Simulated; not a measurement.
# ZrSeS (1T monolayer (Janus)): band gap by G0W0 on PBE

Aim: the quasiparticle gap of ZrSeS (1T monolayer (Janus)), starting from PBE.

Calculated with an electronic-structure code; PBE, then G0W0 on it, plane waves, PAW.

Report form: the programs' logs are mostly left out.

In doubt: masses and optical values from hybrid runs of this build are listed as unsure (in some of the runs), which bears on the screening that GW takes from such a start.

## (1) The starting structure

The cell holds 3 atoms: 1 Zr, 1 S and 1 Se. Its edges and angles: a = 3.748 Å, b = 3.748 Å, c = 29.200 Å, α = 90.0°, β = 90.0°, γ = 120.0°. Vacuum lies along c.

The structure was relaxed with PBE. The runs that relaxed it are not among those shown. The Coulomb interaction is cut off across the vacuum.

## (2) The PBE band structure

Levels along a band path and on the mesh show where this functional puts the band edges.

This step: DFT, PBE, plane waves, PAW; PAW set soft_1.

input.yaml reads:

```yaml
crystal:
  lattice:
    - [3.7477856942, 0.0, 0.0]
    - [-1.8738928471, 3.2456776191, 0.0]
    - [0.0, 0.0, 29.2]
  atoms:
    - { symbol: Zr, position: [0.0, 0.0, 0.504270718] }
    - { symbol: S, position: [0.3333333333, 0.6666666667, 0.551681759] }
    - { symbol: Se, position: [0.6666666667, 0.3333333333, 0.448318241] }
  periodic: [true, true, false]
kpoints:
  mp_grid: { grid: [6, 6, 1] }
  band_path:
    path:
      - [0, 0, 0]
      - [0.5, 0, 0]
      - [0.3333333333333, 0.3333333333333, 0]
      - [0, 0, 0]
    npoints: 10
hamiltonian:
  xc: pbe
  pseudopotentials: { kind: paw, paw: { folder: soft_1 } }
scf:
  occupations: { method: fermi_dirac, width: 0.02 }
  n_extra_bands: 5
output:
  eigenvalues: true
  write_density: true
  write_potential: true
  elf: true
  volumetric_format: npy
```

Launch:

```bash
$ dft run input.yaml --threads 4 --pin off --max-ram 17510MiB --backend cpu --events-out ev --progress --plain --runs-dir out
```

Wall time 5.2 s (4 threads of Arm Neoverse V1, shared host); peak memory 0.58 GiB; 19 s of CPU time.

Numbers from this step:

```yaml
filled_bands: 17
gap: 0.7507 eV
valence_top_at: Γ
conduction_bottom_at: M
least_direct_gap: 1.256 eV
cell_height: 29.20 Å
thickness_between_outer_atoms: 3.018 Å
ionisation_potential_top_face: 5.852 eV
electron_affinity_top_face: 5.101 eV
```

Over mesh and path the gap is 0.751 eV, from k = Γ to k = (0.500, 0.000, 0.000). The least direct gap found is 1.256 eV, at k = Γ. The program's warnings for this run: xc potential rough in thin density.

Electronic bands along the path, in eV, zero at the top of the highest nominally filled band:

```tsv
point	band 14	band 15	band 16	band 17	band 18	band 19	band 20	band 21
Γ	-2.84	-1.09	0.00	0.00	1.26	1.26	2.07	4.73
halfway	-2.64	-2.37	-0.89	-0.72	1.08	2.38	2.69	4.01
M	-2.67	-2.49	-1.42	-1.01	0.75	2.80	3.08	5.00
halfway	-2.61	-2.32	-1.90	-1.48	1.43	2.71	2.88	4.46
K	-3.27	-2.14	-1.94	-1.87	1.95	2.48	2.77	4.55
halfway	-2.86	-2.27	-1.51	-0.75	1.59	2.01	2.96	4.04
Γ	-2.84	-1.09	0.00	0.00	1.26	1.26	2.07	4.73
```

Electrostatic potential energy in the ca plane at fractional y = 0.000, with atoms of Zr within 0.2 Å of it. With pseudopotentials it is smooth inside the atoms' cores, unlike the true potential.

Ten even steps from '0' (-44 eV) to '9' (0 eV), each cell a mean:
```
99999999999999999999872000048999999999999999
99999999999999999999985100368999999999999999
99999999999999999999987655788999999999999999
99999999999999999998888888888999999999999999
99999999999999999998888999888899999999999999
99999999999999999998888888888899999999999999
99999999999999999999888777888999999999999999
99999999999999999999987422578999999999999999
99999999999999999999974000058999999999999999
99999999999999999999871000047999999999999999
```
Columns run along c (16.0 Å, from fractional 0.20 to 0.75 of the cell; values clipped at the 3rd and 97th percentile), rows up along a (3.7 Å). Atoms in or near the plane, at fractional coordinates: Zr at (0.50, 0.00).

ELF in the ca plane at fractional y = 0.000, with atoms of Zr within 0.2 Å of it. It is the smooth field of the valence electrons, not physical close to the nuclei.

Values, 6 rows by 16 columns, each cell a mean:
```
0.00 0.00 0.00 0.00 0.00 0.01 0.07 0.14 0.59 0.62 0.10 0.04 0.00 0.00 0.00 0.00
0.00 0.00 0.00 0.00 0.00 0.06 0.37 0.55 0.28 0.29 0.51 0.27 0.03 0.00 0.00 0.00
0.00 0.00 0.00 0.00 0.01 0.18 0.63 0.73 0.40 0.43 0.77 0.52 0.08 0.00 0.00 0.00
0.00 0.00 0.00 0.00 0.01 0.15 0.59 0.72 0.33 0.36 0.74 0.47 0.06 0.00 0.00 0.00
0.00 0.00 0.00 0.00 0.00 0.03 0.25 0.41 0.39 0.40 0.35 0.17 0.01 0.00 0.00 0.00
0.00 0.00 0.00 0.00 0.00 0.00 0.04 0.09 0.58 0.59 0.07 0.03 0.00 0.00 0.00 0.00
```
Columns run along c (16.0 Å, from fractional 0.20 to 0.75 of the cell), rows up along a (3.7 Å). Atoms in or near the plane, at fractional coordinates: Zr at (0.50, 0.00).

## (3) One-shot GW

G0W0 replaces the xc potential by a self-energy built once from the orbitals of the start. Levels are corrected in the window of bands that the input names, at points of the mesh.

This step: G0W0 on PBE, plane waves, PAW; PAW set soft_1.

input.yaml, the sections that differ from step 2:

```yaml
kpoints:
  mp_grid: { grid: [6, 6, 1] }
scf:
  occupations: { method: fixed }
  convergence: { dr2_threshold: 1.0e-10 }
gw:
  n_empty_bands: 688
  ecut_chi: 90.0
  qp_bands: [v2, c2]
  qp_kpoints: band_edges
  screening: { model: contour_deformation }
# crystal, hamiltonian: as in step 2
# output: removed
```

Wall time 11 min (4 threads); peak memory 8.4 GiB.

This step gave:

```
bands summed                                    : 705
plane waves in the screening matrix             : 651
q-points in the mesh                            : 36
G0W0 gap over the corrected points              : 1.723 eV
k of the valence top                            : 0, 0, 0
k of the conduction bottom                      : 0, -0.5, 0
starting gap on the mesh                        : 0.7507 eV
Z at the valence top                            : 0.6963
Z at the conduction bottom                      : 0.6941
least direct G0W0 gap over the corrected points : 2.337 eV
```

Over 5 of 7 irreducible mesh points the G0W0 gap is 1.723 eV, from k = Γ to k = (0.000, -0.500, 0.000). The PBE gap of this run on the mesh is 0.751 eV. The two states that bound the G0W0 gap lie that far apart at the start, so the correction of the gap is 1.723 − 0.751 = +0.972 eV.

Labels follow the order of the start: v1 is the top filled band, c1 the lowest empty one; levels that stay degenerate share a row, the window can cut a multiplet, doubted levels are not marked in this list, bands outside the window were not corrected, and the list may be a part of the corrected levels. Levels before and after the correction, in eV, zero at the valence-band top of each column:

```tsv
	conduction bottom	valence top
Kohn-Sham	0.75	0.00
G0W0	1.72	0.00
```

```tsv
	level	occupation	energy (eV)
Kohn-Sham	Γ v2-v1	2	0.000
Kohn-Sham	Γ c1-c2	0	1.256
Kohn-Sham	(0 -0.5 0) v2	2	-1.416
Kohn-Sham	(0 -0.5 0) v1	2	-1.011
Kohn-Sham	(0 -0.5 0) c1	0	0.751
Kohn-Sham	(0 -0.5 0) c2	0	2.805
G0W0	Γ v2-v1	2	0.000
G0W0	Γ c1-c2	0	2.337
G0W0	(0 -0.5 0) v2	2	-1.514
G0W0	(0 -0.5 0) v1	2	-1.082
G0W0	(0 -0.5 0) c1	0	1.723
G0W0	(0 -0.5 0) c2	0	3.956
```

The parts of the quasiparticle energy for the two states that bound the G0W0 gap, in eV on the run's own scale (QP = start + Σx + Σc − Vxc, with Σc at the quasiparticle energy):

```tsv
edge	k	band	start	Σx	Σc	Vxc	Z	QP
valence top	Γ	16	−5.878	−17.568	1.403	−15.698	0.696	−6.346
conduction bottom	(0.000, -0.500, 0.000)	18	−5.128	−10.064	−4.133	−14.702	0.694	−4.622
```

## (4) Spin-orbit coupling

This run has two-component orbitals with spin-orbit coupling.

This step: DFT, PBE with spin-orbit coupling, plane waves, PAW; PAW set soft_1.

input.yaml reads:

```yaml
crystal:
  lattice:
    - [3.7477856942, 0.0, 0.0]
    - [-1.8738928471, 3.2456776191, 0.0]
    - [0.0, 0.0, 29.2]
  atoms:
    - { symbol: Zr, position: [0.0, 0.0, 0.504270718] }
    - { symbol: S, position: [0.3333333333, 0.6666666667, 0.551681759] }
    - { symbol: Se, position: [0.6666666667, 0.3333333333, 0.448318241] }
  periodic: [true, true, false]
kpoints:
  mp_grid: { grid: [9, 9, 1] }
  band_path:
    path:
      - [0, 0, 0]
      - [0.5, 0, 0]
      - [0.3333333333333, 0.3333333333333, 0]
      - [0, 0, 0]
    npoints: 10
hamiltonian:
  xc: pbe
  pseudopotentials: { kind: paw_fr, paw: { folder: soft_1 } }
scf:
  occupations: { method: fermi_dirac, width: 0.02 }
  n_extra_bands: 10
magnetization:
  noncollinear: true
  spin_orbit: true
output:
  eigenvalues: true
  write_density: true
  write_potential: true
  elf: true
  volumetric_format: npy
```

Elapsed: 42 s, on 4 threads; peak memory 1.6 GiB.

This step gave:

```
filled bands                    : 34
gap                             : 0.6490 eV
valence top at                  : Γ
conduction bottom at            : M
least direct gap                : 1.153 eV
cell height                     : 29.20 Å
thickness between outer atoms   : 3.018 Å
ionisation potential (top face) : 5.748 eV
electron affinity (top face)    : 5.099 eV
```

Over mesh and path the gap is 0.649 eV, from k = Γ to k = (0.500, 0.000, 0.000). The least direct gap found is 1.153 eV, at k = Γ. PBE+SOC against PBE: 0.649 − 0.751 = −0.102 eV. The runs also differ in mesh (6×6×1 and 9×9×1), so how much of this comes from spin-orbit coupling alone is not known. The program's warnings for this run: xc potential rough in thin density.

## (5) The runs together

Each gap is the least one over the points named; times are wall times on shared hosts, not benchmarks. A G0W0 time includes the run's own self-consistent start. Rows marked * are further runs, not shown as steps, whose inputs differ from the G0W0 step on the same start in the columns given; solver thresholds can differ too. Symmetry makes (0.500, 0.000, 0.000) and (0.000, -0.500, 0.000) one point.

```tsv
level	mesh	files, cutoff	bands summed, screening	points	gap (eV)	valence top	conduction bottom	least direct gap (eV)	time
PBE	6×6×1	soft_1 PAW, 420 eV	-	mesh and path	0.751	Γ	(0.500, 0.000, 0.000)	1.256	5.2 s
PBE+SOC	9×9×1	soft_1 PAW, 420 eV	-	mesh and path	0.649	Γ	(0.500, 0.000, 0.000)	1.153	42 s
G0W0@PBE*	6×6×1	soft_1 PAW, 420 eV	130, 27 eV	5 of 7 irreducible mesh points	1.614	Γ	(0.000, -0.500, 0.000)	2.260	30 s
G0W0@PBE*	6×6×1	soft_1 PAW, 420 eV	337, 54 eV	5 of 7 irreducible mesh points	1.630	Γ	(0.000, -0.500, 0.000)	2.255	2.3 min
G0W0@PBE	6×6×1	soft_1 PAW, 420 eV	705, 90 eV	5 of 7 irreducible mesh points	1.723	Γ	(0.000, -0.500, 0.000)	2.337	11 min
G0W0@PBE*	9×9×1	soft_1 PAW, 420 eV	337, 54 eV	9 of 12 irreducible mesh points	1.741	Γ	(0.000, 0.444, 0.000)	2.341	8.2 min
G0W0@PBE*	3×3×1	soft_1 PAW, 420 eV	337, 54 eV	all 3 irreducible mesh points	1.367	Γ	(0.000, 0.333, 0.000)	1.847	36 s
```

## (6) Outcome

```json
{
  "PBE gap over mesh and path": "0.751 eV, from k = Γ to k = (0.500, 0.000, 0.000)",
  "G0W0@PBE gap over 5 of 7 irreducible mesh points": "1.723 eV, from k = Γ to k = (0.000, -0.500, 0.000)",
  "PBE+SOC gap over mesh and path": "0.649 eV",
  "GW settings": "6×6×1 mesh, 688 empty bands, screening to 90 eV, PAW set soft_1 files",
  "known limits": "finite bands, screening cutoff and k mesh; no spin-orbit coupling in G0W0; screening cutoff under 40 eV in some runs; crude mesh"
}
```

Over 5 of 7 irreducible mesh points the G0W0 gap is 1.723 eV, from k = Γ to k = (0.000, -0.500, 0.000). The PBE gap of this run on the mesh is 0.751 eV. The two states that bound the G0W0 gap lie that far apart at the start, so the correction of the gap is 1.723 − 0.751 = +0.972 eV. The valence state moves by −6.346 − (−5.878) = −0.468 eV and the conduction state by −4.622 − (−5.128) = +0.506 eV, on the run's own scale; with 130 bands the edge states move by +0.078 and +0.941 eV, so the split between the edges depends on the bands and cutoff. Both edges that PBE shows over mesh and path lie at k points where levels were corrected. Levels at other points were not corrected, so a lower G0W0 gap elsewhere in the zone is not ruled out. From 130 bands and 27 eV to 705 bands and 90 eV the gap moves by 1.723 − 1.614 = +0.109 eV (rung by rung 1.614, 1.630, 1.723 eV); bands and screening cutoff rise together, so their parts are not told apart. A line in one over the bands through the two highest rungs gives 1.723 + (1.723 − 1.630) × 337 / (705 − 337) = 1.808 eV, and through the pair below 1.630 + (1.630 − 1.614) × 130 / (337 − 130) = 1.640 eV. The two differ by 0.168 eV, not under the 0.030 eV asked, so the law does not hold well over these rungs and the limit is not known. With the 9×9×1 mesh in place of the 6×6×1 mesh and all else as in the G0W0@PBE row with 337 bands, the gap differs by 1.741 − 1.630 = +0.111 eV, and that of the start by 0.780 − 0.751 = +0.029 eV; an edge lies at another k point, so this need not be the shift of one pair of states. With the 3×3×1 mesh in place of the 6×6×1 mesh and all else as in the G0W0@PBE row with 337 bands, the gap differs by 1.367 − 1.630 = −0.263 eV, and that of the start by 0.828 − 0.751 = +0.077 eV; an edge lies at another k point, so this need not be the shift of one pair of states. G0W0 on other starts in this series, not shown as steps and not all at these settings: 2.072 eV on HSE06 (6×6×1, soft_1 PAW, 337 bands, 54 eV). PBE+SOC against PBE: 0.649 − 0.751 = −0.102 eV. The runs also differ in mesh (6×6×1 and 9×9×1), so how much of this comes from spin-orbit coupling alone is not known. What spin-orbit coupling does to the G0W0 levels was not computed, so no sum with the G0W0 gap is formed. The G0W0 runs are scalar-relativistic. G0W0 is shown with one set of atomic data (soft_1 PAW), so the error from the files is not known here. A screening cutoff under 40 eV is crude: G0W0@PBE with 130 bands at 27 eV. The 3×3×1 mesh is crude for this cell: the images of its supercell lie only 11 Å apart. Failed or unusable runs on PBE in this series, left out of the table: G0W0@PBE (6×6×1 mesh, soft_1 PAW files, 420 eV, 1265 empty bands) reached its time limit after 25 min.

[Paths, hosts, dates, memory and timing lines, banners, echoed tables and standing remarks are left out of the program output.]

[Logs are printed without paths, hosts, clocks, repeated set-up lines and the standing remarks that a program may print on its own settings, such as how far it seeks lower states.]

[Runs of the session that timed out or met a known fault of the program may be left out.]

[Cells called generated may have been cut or substituted from an entry of the Crystallography Open Database or the Materials Project.]

[Hosts, paths, dates, database ids (printed as entryN), source tags and the programs' standing remarks are cut or masked in the printed files.]
